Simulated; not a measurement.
**Surface bands of Ru(0001), 15 layers**

Aim: the slab bands of Ru(0001), 15 layers, with their weight on the outer layers.

Program: an electronic-structure code. Level of theory: plane-wave DFT, PBE, built-in PAW, in the first sound run; inputs show where later runs differ. Results are calculated unless marked as measured.

## 1. The structure

The cell holds 15 atoms: 15 Ru. Cell: a = 2.700 Å, b = 2.700 Å, c = 47.938 Å, α = 90.0°, β = 90.0°, γ = 60.0°. Vacuum lies along c.

As a file:

```cif
data_structure
_symmetry_space_group_name_H-M 'P 1'
_symmetry_Int_Tables_number 1
_cell_length_a 2.7000
_cell_length_b 2.7000
_cell_length_c 47.9376
_cell_angle_alpha 90.000
_cell_angle_beta 90.000
_cell_angle_gamma 60.000
_cell_volume 302.65
loop_
_atom_site_label
_atom_site_type_symbol
_atom_site_fract_x
_atom_site_fract_y
_atom_site_fract_z
_atom_site_occupancy
Ru1 Ru 0.00000 0.00000 0.18774 1
Ru2 Ru 0.66667 0.66667 0.23235 1
Ru3 Ru 0.00000 0.00000 0.27696 1
Ru4 Ru 0.66667 0.66667 0.32157 1
Ru5 Ru 0.00000 0.00000 0.36618 1
Ru6 Ru 0.66667 0.66667 0.41078 1
Ru7 Ru 0.00000 0.00000 0.45539 1
Ru8 Ru 0.66667 0.66667 0.50000 1
Ru9 Ru 0.00000 0.00000 0.54461 1
Ru10 Ru 0.66667 0.66667 0.58922 1
Ru11 Ru 0.00000 0.00000 0.63382 1
Ru12 Ru 0.66667 0.66667 0.67843 1
Ru13 Ru 0.00000 0.00000 0.72304 1
Ru14 Ru 0.66667 0.66667 0.76765 1
Ru15 Ru 0.00000 0.00000 0.81226 1
```

## 2. Relaxation

The structure is relaxed first, because levels and dipoles at a surface follow the positions of the outer atoms.

input.yaml

```yaml
crystal:
  lattice:
    - [2.7, 0.0, 0.0]
    - [1.35, 2.3382685902, 0.0]
    - [0.0, 0.0, 47.9376]
  atoms:
    - { symbol: Ru, position: [0.0, 0.0, 0.1877440673] }
    - { symbol: Ru, position: [0.6666666667, 0.6666666667, 0.2323520577] }
    - { symbol: Ru, position: [0.0, 0.0, 0.2769600481] }
    - { symbol: Ru, position: [0.6666666667, 0.6666666667, 0.3215680384] }
    - { symbol: Ru, position: [0.0, 0.0, 0.3661760288] }
    - { symbol: Ru, position: [0.6666666667, 0.6666666667, 0.4107840192] }
    - { symbol: Ru, position: [0.0, 0.0, 0.4553920096] }
    - { symbol: Ru, position: [0.6666666667, 0.6666666667, 0.5] }
    - { symbol: Ru, position: [0.0, 0.0, 0.5446079904] }
    - { symbol: Ru, position: [0.6666666667, 0.6666666667, 0.5892159808] }
    - { symbol: Ru, position: [0.0, 0.0, 0.6338239712] }
    - { symbol: Ru, position: [0.6666666667, 0.6666666667, 0.6784319616] }
    - { symbol: Ru, position: [0.0, 0.0, 0.7230399519] }
    - { symbol: Ru, position: [0.6666666667, 0.6666666667, 0.7676479423] }
    - { symbol: Ru, position: [0.0, 0.0, 0.8122559327] }
kpoints:
  mp_grid: { grid: [18, 18, 1] }
hamiltonian:
  xc: pbe
scf:
  occupations: { method: fermi_dirac, width: 0.1 }
  convergence: { dr2_threshold: 1.0e-08 }
efield:
  axis: 3
  dipole_correction: true
  ramp_position: 0.97
  ramp_width: 0.06
relax:
  f_tol: 0.01
  max_steps: 60
  constraints: [{ sites: [3, 4, 5, 6, 7, 8, 9, 10, 11] }]
output:
  write_potential: true
  write_density: true
  volumetric_format: npy
```

On the command line:

```sh
$ dft run input.yaml --threads 4 --pin off --max-ram 12288MiB --backend cpu --events-out ev --progress --plain --runs-dir out
```

Numbers of over 12 decimals in the logs are rounded to 6 here.

The program printed:

```text
Engine: dft, aarch64-unknown-linux-gnu
Pseudopotentials: kind: paw
Pseudopotential: Ru, paw, valence charge 16, recommended cutoff 420 eV (normal), Ru.paw
Functional definition: PBE
  parameter kappa = 0.804
  parameter beta = 0.066725
  exchange = pbe_x(kappa = kappa, mu = beta*pi^2/3)
  correlation = pbe_c(beta = beta)
Crystal: 15 atoms, lattice volume = 302.646 Å³
Basis set: ecut = 420 eV, 5975 PW (Γ), exchange–correlation on 40×40×648 points (8 copies of the dense FFT grid, shifted against one another)
Bands: 144, of which v1, the nominal top of the filled ones, is band 120 counted from 1 (119 counted from 0)
Symmetry: 6 space group operations
k-points: 37 of 324 (time reversal used)
Non-local potential: Ru, projectors of the file, l = 0: 3, l = 1: 2, l = 2: 2, l = 3: 1
PAW form: soft (Blöchl's): semilocal exchange-correlation on the pseudo side does not see the compensation charge
PAW one-centre angular grid: Ru, 590 points (default); XC on 64 Gauss nodes
Initial density: superposition of atomic densities (neutral atoms: chi_scale 0, normalization atom), corrected by the library's trained network
Initial wavefunctions: pseudopotential atomic-orbital guess
Functional: x = pbe(κ = 0.804, μ = 0.219515), c = pbe(β = 0.066725)
SCF iter   1: F=—  HF=-88178.484337 eV  |F-HF|=—  |Δ(HF+E_count)|=         —  Δρ=1.51e-2  dr2=3.91e1  ethr=1.77e-3  p=0.000 e·Å  D=5.07e-13 V/Å  ΔV_dip=-0.00 eV  dr2_dipole=1.99e-5  V_vac-E_F(+/−)=4.54/4.54 eV  ⟨swp⟩=7.4  Hψ=20949  notcnv=0  defer=13
efield: sawtooth ramp at fractional position 0.9700 (set: `efield.ramp_position`, or a place that a band, a saddle search or an elastic batch's reference lends), width 0.0600; the density the first Hamiltonian is built on has a dipole p = 0.000 e·Å; the dipole correction subtracts the counter field D = 5.07e-13 V/Å, which shifts the + side's vacuum level by -0.00 eV against the − side's; the planar-averaged density in the ramp window peaks in size at 3.2e-6 e/Å³
preconditioner: auto → LDOS  [metal: Δε(μ)=0.016 eV  Ē_g=4.875 eV  σ=0.100 eV  W_gap=0.04  n_scr=40 (ndim 8)  ℏωp=23.4 eV  f_vac=0.310  D(μ)=14.48/eV (n_scr^D=158)  β→1.0]
SCF iter   2: F=—  HF=-88178.376666 eV  |F-HF|=—  |Δ(HF+E_count)|=   1.08e-1  Δρ=2.96e-3  dr2=9.71e-2  ethr=1.77e-3  p=-0.000 e·Å  D=-6.66e-6 V/Å  ΔV_dip=0.00 eV  dr2_dipole=1.31e-5  V_vac-E_F(+/−)=4.98/4.98 eV  ⟨swp⟩=1.1  Hψ=6150  notcnv=0  defer=12
SCF iter   3: F=—  HF=-88178.374089 eV  |F-HF|=—  |Δ(HF+E_count)|=   2.58e-3  Δρ=1.36e-3  dr2=1.68e-2  ethr=4.05e-5  p=0.000 e·Å  D=1.22e-6 V/Å  ΔV_dip=-0.00 eV  dr2_dipole=6.71e-7  V_vac-E_F(+/−)=5.04/5.04 eV  ⟨swp⟩=2.1  Hψ=7588  notcnv=0  defer=15
SCF iter   4: F=—  HF=-88178.373019 eV  |F-HF|=—  |Δ(HF+E_count)|=   1.07e-3  Δρ=1.98e-4  dr2=3.48e-4  ethr=7.02e-6  p=-0.000 e·Å  D=-6.56e-7 V/Å  ΔV_dip=0.00 eV  dr2_dipole=5.61e-8  V_vac-E_F(+/−)=5.04/5.04 eV  ⟨swp⟩=1.9  Hψ=7253  notcnv=0  defer=15
SCF iter   5: F=—  HF=-88178.372997 eV  |F-HF|=—  |Δ(HF+E_count)|=   2.15e-5  Δρ=7.17e-5  dr2=2.84e-5  ethr=1.45e-7  p=-0.000 e·Å  D=-5.43e-7 V/Å  ΔV_dip=0.00 eV  dr2_dipole=1.21e-8  V_vac-E_F(+/−)=5.05/5.05 eV  ⟨swp⟩=2.9  Hψ=10056  notcnv=0  defer=15
SCF iter   6: F=—  HF=-88178.373005 eV  |F-HF|=—  |Δ(HF+E_count)|=   8.00e-6  Δρ=2.52e-5  dr2=5.62e-6  ethr=1.18e-8  p=-0.000 e·Å  D=-3.16e-7 V/Å  ΔV_dip=0.00 eV  dr2_dipole=5.57e-12  V_vac-E_F(+/−)=5.06/5.06 eV  ⟨swp⟩=2.4  Hψ=8869  notcnv=0  defer=15
SCF iter   7: F=—  HF=-88178.373815 eV  |F-HF|=—  |Δ(HF+E_count)|=   8.09e-4  Δρ=1.33e-5  dr2=1.33e-6  ethr=2.34e-9  p=-0.000 e·Å  D=-2.06e-7 V/Å  ΔV_dip=0.00 eV  dr2_dipole=3.88e-10  V_vac-E_F(+/−)=5.06/5.06 eV  ⟨swp⟩=2.8  Hψ=9506  notcnv=0  defer=15
SCF iter   8: F=—  HF=-88178.373815 eV  |F-HF|=—  |Δ(HF+E_count)|=   9.57e-8  Δρ=5.49e-6  dr2=7.27e-8  ethr=5.56e-10  p=-0.000 e·Å  D=-1.06e-7 V/Å  ΔV_dip=0.00 eV  dr2_dipole=2.37e-10  V_vac-E_F(+/−)=5.06/5.06 eV  ⟨swp⟩=2.6  Hψ=8404  notcnv=0  defer=15
SCF iter   9: F=—  HF=-88178.373815 eV  |F-HF|=—  |Δ(HF+E_count)|=   3.01e-7  Δρ=1.72e-6  dr2=1.32e-8  ethr=4.17e-12  p=-0.000 e·Å  D=-4.36e-8 V/Å  ΔV_dip=0.00 eV  dr2_dipole=7.81e-11  V_vac-E_F(+/−)=5.06/5.06 eV  ⟨swp⟩=11.2  Hψ=41196  notcnv=0
SCF iter  10: F=-88178.373815 eV  HF=-88178.373815 eV  |F-HF|=4.00e-9  |Δ(HF+E_count)|=   2.04e-8  Δρ=5.38e-7  dr2=1.26e-9  ethr=4.17e-12  p=-0.000 e·Å  D=-2.31e-8 V/Å  ΔV_dip=0.00 eV  dr2_dipole=1.21e-11  V_vac-E_F(+/−)=5.06/5.06 eV  ⟨swp⟩=9.6  Hψ=35066  notcnv=0
SCF 1 converged in 10 iterations: F = -88178.373815 eV  dr2 = 1.26e-9
  greatest PAW one-centre occupation: 0.998 electrons in one spin orbital (limit 2), on the Ru atom at site 14 (counted from 0), in its partial waves of l = 0
relax step   1: F+E_penalty+E_count = -88178.37381491 eV  Δ(F+E_penalty+E_count) = +0.000e0 eV  max|allowed force component| = 6.808e-1 eV/Å  Δτ_max = 0.0000 Å  (10 SCF iters, accepted)
Initial density: handed on by an earlier stage of this run
Initial wavefunctions: those handed on with the density
iter 1 solved again at ethr=9.13e-5 eV; its pass at ethr=3.10e-3 eV (dr2=2.19e-1 eV) is discarded
SCF iter   1: F=—  HF=-88178.423220 eV  |F-HF|=—  |Δ(HF+E_count)|=         —  Δρ=4.40e-3  dr2=1.85e-1  ethr=9.13e-5  p=-0.000 e·Å  D=-2.31e-8 V/Å  ΔV_dip=0.00 eV  dr2_dipole=1.70e-11  V_vac-E_F(+/−)=5.05/5.05 eV  ⟨swp⟩=1.6  Hψ=15839  notcnv=0  defer=21
efield: sawtooth ramp at fractional position 0.9700 (set: `efield.ramp_position`, or a place that a band, a saddle search or an elastic batch's reference lends), width 0.0600; the density the first Hamiltonian is built on has a dipole p = -0.000 e·Å; the dipole correction subtracts the counter field D = -2.31e-8 V/Å, which shifts the + side's vacuum level by +0.00 eV against the − side's; the planar-averaged density in the ramp window peaks in size at 2.2e-6 e/Å³
preconditioner: auto → LDOS  [metal: Δε(μ)=0.007 eV  Ē_g=4.892 eV  σ=0.100 eV  W_gap=0.02  n_scr=40 (ndim 8)  ℏωp=23.4 eV  f_vac=0.310  D(μ)=13.97/eV (n_scr^D=146)  β→1.0]
SCF iter   2: F=—  HF=-88178.416703 eV  |F-HF|=—  |Δ(HF+E_count)|=   6.52e-3  Δρ=2.46e-3  dr2=2.91e-2  ethr=7.70e-5  p=0.000 e·Å  D=2.63e-7 V/Å  ΔV_dip=-0.00 eV  dr2_dipole=2.28e-10  V_vac-E_F(+/−)=4.99/4.99 eV  ⟨swp⟩=2.1  Hψ=8457  notcnv=0  defer=21
SCF iter   3: F=—  HF=-88178.412305 eV  |F-HF|=—  |Δ(HF+E_count)|=   4.40e-3  Δρ=8.60e-4  dr2=4.08e-3  ethr=1.21e-5  p=0.000 e·Å  D=1.11e-8 V/Å  ΔV_dip=-0.00 eV  dr2_dipole=1.27e-11  V_vac-E_F(+/−)=5.02/5.02 eV  ⟨swp⟩=3.0  Hψ=11141  notcnv=0  defer=21
[...]
SCF 2 converged in 10 iterations: F = -88178.412249 eV  dr2 = 3.18e-9
relax step   2: F+E_penalty+E_count = -88178.41224903 eV  Δ(F+E_penalty+E_count) = -3.843e-2 eV  max|allowed force component| = 3.009e-1 eV/Å  Δτ_max = 0.0708 Å  (10 SCF iters, accepted)
SCF iter   1: F=—  HF=-88178.421992 eV  |F-HF|=—  |Δ(HF+E_count)|=         —  Δρ=1.17e-3  dr2=2.02e-2  ethr=5.80e-5  p=0.000 e·Å  D=8.24e-9 V/Å  ΔV_dip=-0.00 eV  dr2_dipole=3.26e-11  V_vac-E_F(+/−)=5.00/5.00 eV  ⟨swp⟩=2.3  Hψ=9136  notcnv=0  defer=21
efield: sawtooth ramp at fractional position 0.9700 (set: `efield.ramp_position`, or a place that a band, a saddle search or an elastic batch's reference lends), width 0.0600; the density the first Hamiltonian is built on has a dipole p = 0.000 e·Å; the dipole correction subtracts the counter field D = 8.24e-9 V/Å, which shifts the + side's vacuum level by -0.00 eV against the − side's; the planar-averaged density in the ramp window peaks in size at 2.3e-6 e/Å³
preconditioner: auto → LDOS  [metal: Δε(μ)=0.011 eV  Ē_g=4.882 eV  σ=0.100 eV  W_gap=0.03  n_scr=40 (ndim 8)  ℏωp=23.4 eV  f_vac=0.310  D(μ)=14.06/eV (n_scr^D=146)  β→1.0]
SCF iter   2: F=—  HF=-88178.421519 eV  |F-HF|=—  |Δ(HF+E_count)|=   4.73e-4  Δρ=5.36e-4  dr2=1.16e-3  ethr=8.41e-6  p=0.000 e·Å  D=1.17e-7 V/Å  ΔV_dip=-0.00 eV  dr2_dipole=1.62e-11  V_vac-E_F(+/−)=5.01/5.01 eV  ⟨swp⟩=2.0  Hψ=7286  notcnv=0  defer=21
SCF iter   3: F=—  HF=-88178.421329 eV  |F-HF|=—  |Δ(HF+E_count)|=   1.90e-4  Δρ=2.59e-4  dr2=4.40e-4  ethr=4.83e-7  p=0.000 e·Å  D=6.72e-8 V/Å  ΔV_dip=-0.00 eV  dr2_dipole=2.23e-13  V_vac-E_F(+/−)=5.01/5.01 eV  ⟨swp⟩=3.0  Hψ=11379  notcnv=0  defer=21
SCF iter   4: F=—  HF=-88178.421244 eV  |F-HF|=—  |Δ(HF+E_count)|=   8.49e-5  Δρ=6.75e-5  dr2=1.45e-5  ethr=1.83e-7  p=0.000 e·Å  D=2.38e-8 V/Å  ΔV_dip=-0.00 eV  dr2_dipole=8.83e-12  V_vac-E_F(+/−)=5.01/5.01 eV  ⟨swp⟩=2.1  Hψ=7619  notcnv=0  defer=21
SCF iter   5: F=—  HF=-88178.422051 eV  |F-HF|=—  |Δ(HF+E_count)|=   8.07e-4  Δρ=1.82e-5  dr2=1.95e-6  ethr=6.04e-9  p=0.000 e·Å  D=1.39e-8 V/Å  ΔV_dip=-0.00 eV  dr2_dipole=9.59e-14  V_vac-E_F(+/−)=5.01/5.01 eV  ⟨swp⟩=2.9  Hψ=10216  notcnv=0  defer=21
SCF iter   6: F=—  HF=-88178.422052 eV  |F-HF|=—  |Δ(HF+E_count)|=   5.35e-7  Δρ=9.00e-6  dr2=4.03e-7  ethr=8.12e-10  p=0.000 e·Å  D=1.02e-8 V/Å  ΔV_dip=-0.00 eV  dr2_dipole=1.54e-13  V_vac-E_F(+/−)=5.01/5.01 eV  ⟨swp⟩=2.6  Hψ=8587  notcnv=0  defer=21
SCF iter   7: F=—  HF=-88178.422052 eV  |F-HF|=—  |Δ(HF+E_count)|=   7.33e-8  Δρ=2.53e-6  dr2=7.24e-8  ethr=1.68e-10  p=0.000 e·Å  D=5.35e-9 V/Å  ΔV_dip=-0.00 eV  dr2_dipole=3.76e-13  V_vac-E_F(+/−)=5.01/5.01 eV  ⟨swp⟩=2.9  Hψ=9438  notcnv=0  defer=21
SCF iter   8: F=-88178.422052 eV  HF=-88178.422052 eV  |F-HF|=1.64e-9  |Δ(HF+E_count)|=   7.35e-9  Δρ=1.03e-6  dr2=7.65e-9  ethr=4.17e-12  p=0.000 e·Å  D=2.66e-9 V/Å  ΔV_dip=-0.00 eV  dr2_dipole=1.18e-11  V_vac-E_F(+/−)=5.01/5.01 eV  ⟨swp⟩=8.7  Hψ=39923  notcnv=0
SCF 3 converged in 8 iterations: F = -88178.422052 eV  dr2 = 7.65e-9
relax step   3: F+E_penalty+E_count = -88178.42205204 eV  Δ(F+E_penalty+E_count) = -9.803e-3 eV  max|allowed force component| = 8.472e-3 eV/Å  Δτ_max = 0.0150 Å  (8 SCF iters, accepted)
NSCF: frozen V_eff on 37 k-points
the band table was solved once a step of the walk had ended and its energy, with any forces and stress, was formed, with the checks that follow a solve (21008 applications of the Hamiltonian). They found nothing against the state; the energy, forces and stress were not computed again (output.eigenvalues in the input reference)
WARN: The output density's exchange-correlation potential varies sharply where the density is thin. Do not read a vacuum level from v_tot or v_xc, or from such a field of the output density. On a cell that repeats whose density bears no net charge and no dipole along the vacuum's axis use v_es (v_loc + v_h of the components); under efield.dipole_correction with no amplitude use v_es + v_field, which holds any externa [...]
SCF converged after 8 iterations
Free energy (F): -88178.422052 eV
Harris-Foulkes:  -88178.422052 eV  (|F-HF|=1.64e-9)
Internal energy: -88177.962064 eV  (E = F + TS)
E sigma→0 (E₀):  -88178.192058 eV
Entropy (-TS):   -0.459988 eV (-30.666 meV/atom)
Fermi energy:    14.228592 eV
Dipole field:    D = -0.000004 V/Å  (p = -0.000006 e·Å, saw-weighted, corrected)
Work function:   Φ+ = 5.0139 eV   Φ− = 5.0137 eV
Levels:          The Fermi level and band energies are counted from a zero that moves with the ramp; work functions are not
--- Per-component energies (eV) ---
  E_band       = -3020.753372
  E_kinetic    = 7714.718725
  E_local      = -740667.457222  (includes V_loc(G=0)·N_el)
  E_nonlocal   = 5146.945393
  E_hartree    = 365849.323822
  E_xc         = -2858.045025
  E_vxc        = -3588.088011  (∫ρ·V_xc dr)
  E_paw        = -51911.320938  (= ΣΔE_a)
  E_vpaw       = -3325.503085  (= ΣTr[D̂ρ^β])
  E_aug_tail   = -0.002931  (compensation charges beyond the density's cutoff)
  E_efield     = 0.000000  (sawtooth field / dipole correction)
  E_vefield    = 0.000000  (∫n·V_field dr)
  E_ewald      = 328547.876111
  E_smearing   = -0.459988  (= −TS)
  E_closure    = -0.000000  (closes the sum)
  Σ components = -88178.422052   (vs F -88178.422052, Δ=0.00e0)
--- Forces (eV/Å), atoms counted from 1 ---
  atom   1  Ru    -0.00000000    -0.00000000     0.00000121
  atom   2  Ru     0.00000000    -0.00000000     0.00847153
  atom   3  Ru    -0.00000000     0.00000000    -0.00063412
  atom   4  Ru     0.00000000    -0.00000000    -0.17463432
  atom   5  Ru    -0.00000000     0.00000000    -0.02724461
  atom   6  Ru     0.00000000    -0.00000000    -0.04045123
  atom   7  Ru    -0.00000000     0.00000000     0.00923829
  atom   8  Ru     0.00000000    -0.00000000     0.00000007
  atom   9  Ru    -0.00000000     0.00000000    -0.00923792
  atom  10  Ru     0.00000000    -0.00000000     0.04045124
  atom  11  Ru    -0.00000000     0.00000000     0.02724441
  atom  12  Ru     0.00000000    -0.00000000     0.17463388
  atom  13  Ru    -0.00000000     0.00000000     0.00063422
  atom  14  Ru     0.00000000    -0.00000000    -0.00847154
  atom  15  Ru     0.00000000    -0.00000000    -0.00000118
  max |Σ_I F_I| component: 8.09e-8 eV/Å
--- Band table (eV; the first three rows and the last of 37) ---
  k-point 0: bands = [... 116 lower, 12.9112, 13.0121, 13.1065, 13.1065, 13.3379, 13.3379, 13.5903, 13.5903, ... 20 higher]
  k-point 1: bands = [... 116 lower, 12.8482, 12.9122, 13.0418, 13.0567, 13.2673, 13.2976, 13.4491, 13.5559, ... 20 higher]
  k-point 2: bands = [... 116 lower, 12.6722, 12.7243, 12.7945, 12.8792, 12.9647, 13.2233, 13.2306, 13.2626, ... 20 higher]
  k-point 36: bands = [... 116 lower, 14.4852, 14.8859, 14.8859, 14.8911, 15.2344, 15.2424, 15.2530, 15.2579, ... 20 higher]
--- Relaxed structure (3 steps of the walk, 3 accepted, 0 SCFs on fresh bases) ---
  F+E_penalty+E_count = -88178.42205204 eV   max|allowed force component| = 8.472e-3 eV/Å
  atoms:
    - { symbol: Ru, position: [1.403622230832055e-19, 1.139256775945563e-19, 0.187894] }
    - { symbol: Ru, position: [0.666667, 0.666667, 0.231187] }
    - { symbol: Ru, position: [-6.644054154198357e-19, -5.392678705603562e-19, 0.276249] }
    - { symbol: Ru, position: [0.666667, 0.666667, 0.321568] }
    - { symbol: Ru, position: [0.0, 0.0, 0.366176] }
    - { symbol: Ru, position: [0.666667, 0.666667, 0.410784] }
    - { symbol: Ru, position: [0.0, 0.0, 0.455392] }
    - { symbol: Ru, position: [0.666667, 0.666667, 0.500000] }
    - { symbol: Ru, position: [0.0, 0.0, 0.544608] }
    - { symbol: Ru, position: [0.666667, 0.666667, 0.589216] }
    - { symbol: Ru, position: [0.0, 0.0, 0.633824] }
    - { symbol: Ru, position: [0.666667, 0.666667, 0.678432] }
    - { symbol: Ru, position: [6.64404718948453e-19, 5.392673052659864e-19, 0.723751] }
    - { symbol: Ru, position: [0.666667, 0.666667, 0.768813] }
    - { symbol: Ru, position: [-1.4036321598594684e-19, -1.139264834888758e-19, 0.812106] }
```

Wall time 4.1 min (4 threads of Arm Neoverse V1, shared host); peak memory 1.8 GiB; 16 min of CPU time.

Step by step:

```csv
step,energy less that of the first step (eV),largest force component (eV/Å)
1,0.0000,0.6808
2,-0.0384,0.3009
3,-0.0482,0.0085
```

Forces are held to the 6 operations that the run works with; a distortion that breaks them can't arise in this run.

The atoms that moved most (Å):

```csv
atom,dx,dy,dz,length
Ru2,0.000,0.000,-0.056,0.056
Ru14,0.000,0.000,0.056,0.056
Ru3,0.000,0.000,-0.034,0.034
Ru13,0.000,0.000,0.034,0.034
Ru15,0.000,0.000,-0.007,0.007
Ru1,0.000,0.000,0.007,0.007
```

This step gave:

```
energy at zero smearing   : -88178.1921 eV
work function, upper face : 5.014 eV
```

The relaxation took 3 steps and lowered the energy by 0.048 eV; the largest force on the free atoms ends at 0.0085 eV/Å.

The work function of the upper face is 5.01 eV.

(Continued in part 2 of 3.)

[Logs are printed without paths, hosts, clocks, repeated set-up lines and the standing remarks that a program may print on its own settings, such as how far it seeks lower states.]

[Hosts, paths, dates, database ids (printed as entryN), source tags and the programs' standing remarks are cut or masked in the printed files.]

[Maps of the electrostatic potential energy from the program leave out the sawtooth potential of an applied field or a dipole correction, so their vacuum need not be flat; planar profiles and work functions include it.]
